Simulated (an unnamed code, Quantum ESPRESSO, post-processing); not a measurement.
# Charging Ba(110), 4 layers, one monolayer of F on longbridge sites, part 4 of 6

Wanted: the capacitance of Ba(110), 4 layers, one monolayer of F on longbridge sites by the effective screening medium.

Quantum ESPRESSO 7.5; plane-wave DFT, PBE, GBRV ultrasoft pseudopotentials; geometry by the unnamed code with PAW datasets.

So far. Step 6 (SCF with pw.x: charge 0.0267 e): The electrode's potential over the Fermi level goes from 2.055 to 3.532 eV, the far face's from 2.395 to 2.394 eV. Step 7 (Self-consistent run: charge 0.0535 e): The electrode's potential over the Fermi level goes from 3.532 to 5.123 eV, the far face's from 2.394 to 2.394 eV.

## Step 8: Ground state: charge 0.1069 e

Contents of q5.in:

```
&control
  prefix = 'q5'
  outdir = './out'
  pseudo_dir = './pseudo'
  calculation = 'scf'
  tprnfor = .true.
/
&system
  ibrav = 0
  nat = 5
  ntyp = 2
  ecutwfc = 40
  ecutrho = 200
  occupations = 'smearing'
  smearing = 'mv'
  degauss = 0.02
  assume_isolated = 'esm'
  esm_bc = 'bc3'
  tot_charge = 0.1069
/
&electrons
  conv_thr = 1e-08
  mixing_beta = 0.4
  electron_maxstep = 120
  mixing_mode = 'local-TF'
  startingpot = 'file'
/
ATOMIC_SPECIES
  Ba  137.3270  ba_pbe_v1.uspp.F.UPF
  F   18.9984  f_pbe_v1.4.uspp.F.UPF
CELL_PARAMETERS angstrom
  3.54967604160000 -2.51000000000000 0.00000000000000
  3.54967604160000 2.51000000000000 0.00000000000000
  0.00000000000000 0.00000000000000 28.64902812470000
ATOMIC_POSITIONS crystal
  Ba  0.000000000000 0.000000000000 -0.150743771806
  Ba  0.500000000000 0.500000000000 -0.026841626606
  Ba  0.000000000000 0.000000000000 0.099302971563
  Ba  0.500000000000 0.500000000000 0.231859897482
  F   0.000000000000 0.000000000000 0.253783916384
K_POINTS automatic
  8 8 1 0 0 0
```

Started as:

```sh
> cp -r out/q4.save out/q5.save
> OMP_NUM_THREADS=1 mpirun -n 4 pw.x -nk 4 -in q5.in > q5.out
```

The program printed:

```text
[banner, memory and clock lines left out]
Program PWSCF v.7.5 starts
[...]
Message from routine setup:
[...]
number of electrons       =        46.89
     number of Kohn-Sham states=           28
     kinetic-energy cutoff     =      40.0000  Ry
     charge density cutoff     =     200.0000  Ry
[...]
number of k points=    21  Marzari-Vanderbilt smearing, width (Ry)=  0.0200
[...]
Dense  grid:   164729 G-vectors     FFT dimensions: (  40,  40, 243)
[...]
The initial density is read from file :
[...]
negative rho (up, down):  3.519E-01 0.000E+00
     Starting wfcs are   56 randomized atomic wfcs
[...]
negative rho (up, down):  3.566E-01 0.000E+00
[...]
estimated scf accuracy    <       5.84148870 Ry
[...]
negative rho (up, down):  3.585E-01 0.000E+00
[...]
estimated scf accuracy    <       1.71090263 Ry
[...]
negative rho (up, down):  3.553E-01 0.000E+00
[...]
estimated scf accuracy    <       0.29696427 Ry
[...]
negative rho (up, down):  3.538E-01 0.000E+00
[...]
estimated scf accuracy    <       0.15566272 Ry
[...]
negative rho (up, down):  3.580E-01 0.000E+00
[...]
estimated scf accuracy    <       0.16794207 Ry
[...]
negative rho (up, down):  3.567E-01 0.000E+00
[...]
estimated scf accuracy    <       0.41373956 Ry
[...]
negative rho (up, down):  3.523E-01 0.000E+00
[...]
estimated scf accuracy    <       0.45230562 Ry
[...]
negative rho (up, down):  3.520E-01 0.000E+00
[...]
estimated scf accuracy    <       0.02671362 Ry
[...]
negative rho (up, down):  3.520E-01 0.000E+00
[...]
estimated scf accuracy    <       0.12375470 Ry
[...]
negative rho (up, down):  3.519E-01 0.000E+00
[...]
estimated scf accuracy    <       0.08110107 Ry
[...]
negative rho (up, down):  3.541E-01 0.000E+00
[...]
estimated scf accuracy    <       0.14938861 Ry
[...]
negative rho (up, down):  3.561E-01 0.000E+00
[...]
estimated scf accuracy    <       0.13257132 Ry
[...]
negative rho (up, down):  3.523E-01 0.000E+00
[...]
estimated scf accuracy    <       0.00000306 Ry
[...]
negative rho (up, down):  3.523E-01 0.000E+00
[...]
estimated scf accuracy    <       0.00000152 Ry
[...]
negative rho (up, down):  3.523E-01 0.000E+00
[...]
estimated scf accuracy    <       0.00000102 Ry
[...]
negative rho (up, down):  3.523E-01 0.000E+00
[...]
estimated scf accuracy    <       0.00000022 Ry
[...]
negative rho (up, down):  3.523E-01 0.000E+00
[...]
estimated scf accuracy    <       0.00000016 Ry
[...]
negative rho (up, down):  3.524E-01 0.000E+00
[...]
estimated scf accuracy    <       0.00000010 Ry
[...]
negative rho (up, down):  3.524E-01 0.000E+00
[...]
estimated scf accuracy    <       0.00000003 Ry
[...]
negative rho (up, down):  3.524E-01 0.000E+00
[...]
estimated scf accuracy    <       0.00000004 Ry
[...]
negative rho (up, down):  3.524E-01 0.000E+00
[...]
estimated scf accuracy    <       0.00000002 Ry
[...]
negative rho (up, down):  3.524E-01 0.000E+00
[...]
the Fermi energy is    -8.4903 ev
!    total energy              =    -329.87073027 Ry
     estimated scf accuracy    <          3.9E-09 Ry
     smearing contrib. (-TS)   =      -0.00038110 Ry
     internal energy E=F+TS    =    -329.87034917 Ry
[...]
one-electron contribution =  -16202.48181291 Ry
     hartree contribution      =    8089.33617073 Ry
     xc contribution           =    -119.75614585 Ry
     ewald contribution        =    7903.03143886 Ry
     convergence has been achieved in  49 iterations
     negative rho (up, down):  3.524E-01 0.000E+00
[...]
Total force =     0.011139     Total SCF correction =     0.000093
[...]
```

This step gave:

```
Fermi energy                                                   : -8.490 eV
vacuum line at the lower end of the cell, over the Fermi level : 2.396 eV
slope of the potential above                                   : 1.080 eV/Å
vacuum line at the upper end of the cell, over the Fermi level : 8.487 eV
```

The electrode's potential over the Fermi level goes from 5.123 to 8.487 eV, the far face's from 2.394 to 2.396 eV.

Gauss's law asks for a slope of 180.95 q/A = 1.086 eV/Å in the gap; the run gives 1.080.

Each curve counts from the Fermi level of its own run.

The runs together. Table of potential energy by z:

```csv
z (Å),potential at -0.0267 e (eV),potential at 0 e (eV),potential at 0.0267 e (eV),potential at 0.0535 e (eV),potential at 0.1069 e (eV)
-14,2.40,2.39,2.39,2.39,2.40
-13,2.40,2.39,2.39,2.39,2.40
-12,2.40,2.39,2.39,2.39,2.40
-11,2.40,2.39,2.39,2.39,2.40
-10,2.40,2.39,2.39,2.39,2.39
-9,2.39,2.39,2.39,2.39,2.39
-8,2.35,2.35,2.35,2.35,2.35
-7,2.13,2.13,2.13,2.13,2.13
-6,1.06,1.06,1.06,1.06,1.06
-5,-3.97,-3.98,-3.98,-3.98,-3.97
-4,-5.60,-5.60,-5.60,-5.60,-5.60
-3,0.638,0.637,0.636,0.635,0.635
-2,0.338,0.337,0.335,0.333,0.331
-1,-5.76,-5.76,-5.76,-5.76,-5.76
0,-2.84,-2.84,-2.84,-2.84,-2.84
1,1.57,1.57,1.57,1.57,1.57
2,-2.32,-2.32,-2.32,-2.32,-2.33
3,-6.00,-6.00,-6.00,-6.00,-6.01
4,0.0641,0.0649,0.0631,0.0602,0.0517
5,1.57,1.58,1.58,1.57,1.55
6,-4.23,-4.22,-4.22,-4.22,-4.22
7,-8.34,-8.34,-8.34,-8.33,-8.28
8,0.0635,0.0537,0.0730,0.122,0.293
9,1.73,1.78,1.91,2.11,2.64
10,1.79,2.00,2.33,2.76,3.79
11,1.62,2.04,2.63,3.32,4.89
12,1.38,2.05,2.90,3.86,5.96
13,1.12,2.05,3.17,4.40,7.05
14,0.850,2.05,3.44,4.95,8.14
```

## Step 9: Potential against charge, and the capacitance

Numbers from this step:

| Item | Value |
| --- | --- |
| mean capacitance (straight-line fit) | 1.541 μF/cm² |
| effective gap ε₀/C | 5.745 Å |

Electrode's potential less the Fermi level against charge of the slab:

```csv
charge of the slab (1e13 e/cm²),electrode's potential less the Fermi level (eV)
-1.50,0.763
0.00,2.05
1.50,3.53
3.00,5.12
6.00,8.49
```

Differential capacitance against charge of the slab:

```csv
charge of the slab (1e13 e/cm²),differential capacitance (μF/cm²)
-0.75,1.86
0.75,1.63
2.25,1.51
4.50,1.43
```

## Step 10: SCF with pw.x: constant Fermi level -4.5 eV

GC-SCF turns the question round: the Fermi level is set (gcscf_mu, against the electrode) and the charge is found.

mu0.in is the input of step 8 with these lines changed:

```diff
@@ -1,3 +1,3 @@
 &control
-  prefix = 'q5'
+  prefix = 'mu0'
   outdir = './out'
@@ -18,10 +18,14 @@
   esm_bc = 'bc3'
-  tot_charge = 0.1069
+  lgcscf = .true.
+  gcscf_mu = -4.5
+  gcscf_conv_thr = 0.001
 /
 &electrons
-  conv_thr = 1e-08
-  mixing_beta = 0.4
-  electron_maxstep = 120
-  mixing_mode = 'local-TF'
-  startingpot = 'file'
+  conv_thr = 1e-09
+  mixing_beta = 0.2
+  electron_maxstep = 160
+  mixing_mode = 'TF'
+  diagonalization = 'rmm-davidson'
+  diago_rmm_conv = .false.
+  diago_full_acc = .true.
 /
```

Started as:

```sh
> OMP_NUM_THREADS=1 mpirun -n 4 pw.x -nk 4 -in mu0.in > mu0.out
```

The program printed:

```text
[banner, memory and clock lines left out]
Program PWSCF v.7.5 starts
[citation notice left out]

[...]
Message from routine iosys:
[...]
Message from routine setup:
[...]
bravais-lattice index     =            0
     lattice parameter (alat)  =       8.2155  a.u.
     unit-cell volume          =    3445.0770 (a.u.)^3
     number of atoms/cell      =            5
     number of atomic types    =            2
     number of electrons       =        47.00
     number of Kohn-Sham states=           29
     kinetic-energy cutoff     =      40.0000  Ry
     charge density cutoff     =     200.0000  Ry
     scf convergence threshold =      1.0E-09
     mixing beta               =       0.2000
     number of iterations used =            8  TF        mixing
     Exchange-correlation=  SLA  PW   PBX  PBC
                           (   1   4   3   4   0   0   0)

     Effective Screening Medium Method
     Boundary Conditions: Vacuum-Slab-Metal
     total charge in unit cell        =   0.0000
     grid points for fit at edges     =        4

     >>>>> Grand-Canonical SCF is activated <<<<<
     Initial Total Charge  =     0.000000 e
     Target Fermi Energy   =    -4.500000 eV
     Thr. of Fermi Energy  =     0.001000 eV
     Wave-shift of Kerker  =     0.400000 bohr^-1
     Wave-shift of Hartree =     1.500000 bohr^-1
     Mixing Rate of Fermi  =     0.050000

[...]
PseudoPot. # 1 for Ba read from file:
     ./pseudo/ba_pbe_v1.uspp.F.UPF
     Pseudo is Ultrasoft + core correction, Zval = 10.0
     Generated by new atomic code, or converted to UPF format
     Using radial grid of  907 points,  7 beta functions with:
                l(1) =   0
                l(2) =   0
                l(3) =   1
                l(4) =   1
                l(5) =   2
                l(6) =   2
                l(7) =   3
     Q(r) pseudized with  6 coefficients,  rinner =    1.700   1.700   1.700
                                                       1.700   1.700   1.700
                                                       1.700

     PseudoPot. # 2 for F  read from file:
     ./pseudo/f_pbe_v1.4.uspp.F.UPF
     Pseudo is Ultrasoft, Zval =  7.0
     Generated by new atomic code, or converted to UPF format
     Using radial grid of  799 points,  4 beta functions with:
                l(1) =   0
                l(2) =   0
                l(3) =   1
                l(4) =   1
     Q(r) pseudized with  8 coefficients,  rinner =    0.950   0.950   0.950

     atomic species   valence    mass     pseudopotential
     Ba               10.00   137.32700     Ba( 1.00)
     F                 7.00    18.99840     F ( 1.00)

      4 Sym. Ops. (no inversion) found

[...]
number of k points=    21  Marzari-Vanderbilt smearing, width (Ry)=  0.0200
[...]
Dense  grid:   164729 G-vectors     FFT dimensions: (  40,  40, 243)

     Smooth grid:   117809 G-vectors     FFT dimensions: (  36,  36, 225)

     Initial potential from superposition of free atoms

     starting charge      46.9400, renormalised to      47.0000

     negative rho (up, down):  3.775E-01 0.000E+00
     Starting wfcs are   56 randomized atomic wfcs

     Self-consistent Calculation

     iteration #  1     ecut=    40.00 Ry     beta= 0.20
     Davidson diagonalization with overlap
     ethr =  1.00E-05,  avg # of iterations = 31.9

     negative rho (up, down):  3.723E-01 0.000E+00

     total energy              =    -329.93949282 Ry
     estimated scf accuracy    <       0.13618469 Ry

     total charge of GC-SCF    =      -0.00545300 e
     the Fermi energy          =      -5.14959349 eV
                        (error :       0.64959349 eV)

     iteration #  2     ecut=    40.00 Ry     beta= 0.20
[...]
negative rho (up, down):  3.657E-01 0.000E+00

[...]
total energy              =    -329.84598431 Ry
     estimated scf accuracy    <       0.05441189 Ry

     total charge of GC-SCF    =       0.00206275 e
     the Fermi energy          =      -4.01253705 eV
                        (error :       0.48746295 eV)

     iteration #  3     ecut=    40.00 Ry     beta= 0.20
     RMM-DIIS diagonalization
     c_bands:  2 eigenvalues not converged
     c_bands:  3 eigenvalues not converged
     c_bands:  3 eigenvalues not converged
     c_bands:  2 eigenvalues not converged
     c_bands:  2 eigenvalues not converged
     c_bands:  4 eigenvalues not converged
[...]
negative rho (up, down):  3.633E-01 0.000E+00

[...]
total energy              =    -329.82036458 Ry
     estimated scf accuracy    <       0.09897934 Ry

     total charge of GC-SCF    =      -0.00129797 e
     the Fermi energy          =      -5.66183448 eV
                        (error :       1.16183448 eV)

     iteration #  4     ecut=    40.00 Ry     beta= 0.20
     RMM-DIIS diagonalization
     c_bands:  1 eigenvalues not converged
[...]
negative rho (up, down):  3.610E-01 0.000E+00

[...]
total energy              =    -329.92769404 Ry
     estimated scf accuracy    <       0.01217958 Ry

     total charge of GC-SCF    =       0.00200307 e
     the Fermi energy          =      -4.30932142 eV
                        (error :       0.19067858 eV)

     iteration #  5     ecut=    40.00 Ry     beta= 0.20
[...]
negative rho (up, down):  3.509E-01 0.000E+00

[...]
total energy              =    -329.90974436 Ry
     estimated scf accuracy    <       0.00996951 Ry

     total charge of GC-SCF    =       0.01544070 e
     the Fermi energy          =      -4.44830685 eV
                        (error :       0.05169315 eV)

     iteration #  6     ecut=    40.00 Ry     beta= 0.20
     RMM-DIIS diagonalization
[...]
negative rho (up, down):  3.525E-01 0.000E+00

[...]
total energy              =    -329.91495366 Ry
     estimated scf accuracy    <       0.00247977 Ry

     total charge of GC-SCF    =       0.01417024 e
     the Fermi energy          =      -4.53747149 eV
                        (error :       0.03747149 eV)

[...]
iteration # 31     ecut=    40.00 Ry     beta= 0.20
     RMM-DIIS diagonalization
[...]
negative rho (up, down):  3.523E-01 0.000E+00

[...]
total energy              =    -329.91540015 Ry
     estimated scf accuracy    <          1.4E-09 Ry

     total charge of GC-SCF    =       0.04324729 e
     the Fermi energy          =      -4.50035163 eV
                        (error :       0.00035163 eV)

     iteration # 32     ecut=    40.00 Ry     beta= 0.20
     RMM-DIIS diagonalization
     c_bands:  1 eigenvalues not converged
[...]
negative rho (up, down):  3.523E-01 0.000E+00

[...]
total energy              =    -329.91522417 Ry
     estimated scf accuracy    <          1.3E-09 Ry

     total charge of GC-SCF    =       0.04323097 e
     the Fermi energy          =      -4.50039771 eV
                        (error :       0.00039771 eV)

     iteration # 33     ecut=    40.00 Ry     beta= 0.20
     RMM-DIIS diagonalization
     c_bands:  1 eigenvalues not converged
[...]
negative rho (up, down):  3.523E-01 0.000E+00

[...]
total energy              =    -329.91531558 Ry
     estimated scf accuracy    <          1.2E-09 Ry

     total charge of GC-SCF    =       0.04318003 e
     the Fermi energy          =      -4.50023080 eV
                        (error :       0.00023080 eV)

     iteration # 34     ecut=    40.00 Ry     beta= 0.20
     RMM-DIIS diagonalization
     c_bands:  1 eigenvalues not converged
[...]
negative rho (up, down):  3.523E-01 0.000E+00

[...]
End of self-consistent calculation

          k = 0.0000 0.0000 0.0000 ( 14749 PWs)   bands (ev):

   -33.9362 -33.7710 -33.4248 -33.3545 -28.7014 -19.0909 -19.0637 -19.0424
   -18.9621 -18.7608 -18.7078 -18.6636 -18.4747 -18.4524 -18.3956 -18.3850
   -18.3305 -10.2464 -10.2366 -10.0367  -7.0348  -6.4817  -5.7705  -5.0255
    -4.0887  -3.7786  -3.6807  -3.4762  -3.3478

          k = 0.0765 0.1083 0.0000 ( 14740 PWs)   bands (ev):

   -33.9286 -33.7679 -33.4216 -33.3516 -28.7206 -19.1201 -19.0348 -18.9968
   -18.9698 -18.7977 -18.7260 -18.6552 -18.5130 -18.4440 -18.4232 -18.4075
   -18.3497 -10.3542 -10.2826 -10.0312  -6.8266  -6.2883  -5.5803  -4.8441
    -4.0520  -3.7754  -3.6247  -3.5810  -3.3581

[...]
the Fermi energy is    -4.5001 ev

!    total energy              =    -329.91533994 Ry
     estimated scf accuracy    <          5.5E-10 Ry

!    total charge of GC-SCF    =       0.04316291 e
     smearing contrib. (-TS)   =      -0.00022670 Ry
     internal energy E=F+TS    =    -329.91511324 Ry

     The total energy is F=E-TS. E is the sum of the following terms:
     one-electron contribution =  -16216.15521758 Ry
     hartree contribution      =    8103.00055296 Ry
     xc contribution           =    -119.77761161 Ry
     ewald contribution        =    7903.03143886 Ry
     pot.stat. contrib. (-muN) =      -0.01427587 Ry

     convergence has been achieved in  34 iterations

     negative rho (up, down):  3.523E-01 0.000E+00

     Forces acting on atoms (cartesian axes, Ry/au):

     atom    1 type  1   force =     0.00000000    0.00000000    0.00214616
     atom    2 type  1   force =     0.00000000    0.00000000   -0.00190104
     atom    3 type  1   force =     0.00000000    0.00000000   -0.00050910
     atom    4 type  1   force =     0.00000000    0.00000000    0.00117315
     atom    5 type  2   force =     0.00000000    0.00000000   -0.00051116

     Total force =     0.003181     Total SCF correction =     0.000209

[...]
```

Numbers from this step:

- Fermi energy: -4.500 eV
- charge found by GC-SCF: 0.04316 e
- vacuum line at the lower end of the cell, over the Fermi level: 2.394 eV
- slope of the potential above: 0.4361 eV/Å
- vacuum line at the upper end of the cell, over the Fermi level: 4.499 eV

Electrostatic potential energy of an electron; zero at the Fermi level. Table of potential energy, planar mean by z:

z (Å), potential energy, planar mean (eV) and a bar from the least value:
```
      -14       2.39 #########################
      -13       2.39 #########################
      -12       2.39 #########################
      -11       2.39 #########################
      -10       2.39 #########################
       -9       2.39 #########################
       -8       2.35 #########################
       -7       2.13 #########################
       -6       1.05 ######################
       -5      -3.98 ##########
       -4      -5.61 ######
       -3       0.63 #####################
       -2       0.33 ####################
       -1      -5.76 ######
        0      -2.84 #############
        1       1.57 #######################
        2      -2.32 ##############
        3      -6.00 ######
        4       0.06 ####################
        5       1.57 #######################
        6      -4.22 ##########
        7      -8.33 
        8       0.10 ####################
        9       2.02 ########################
       10       2.59 ##########################
       11       3.04 ###########################
       12       3.48 ############################
       13       3.92 #############################
       14       4.36 ##############################
```

Gauss's law asks for a slope of 180.95 q/A = 0.438 eV/Å in the gap; the run gives 0.436.

(Continued in part 5 of 6.)

[Logs are printed without paths, hosts, clocks, repeated set-up lines and the standing remarks that a program may print on its own settings, such as how far it seeks lower states.]

[Hosts, paths, dates, database ids (printed as entryN), source tags and the programs' standing remarks are cut or masked in the printed files.]

[Maps of the electrostatic potential energy from the unnamed code leave out the sawtooth potential of an applied field or a dipole correction, so their vacuum need not be flat; planar profiles and work functions include it.]
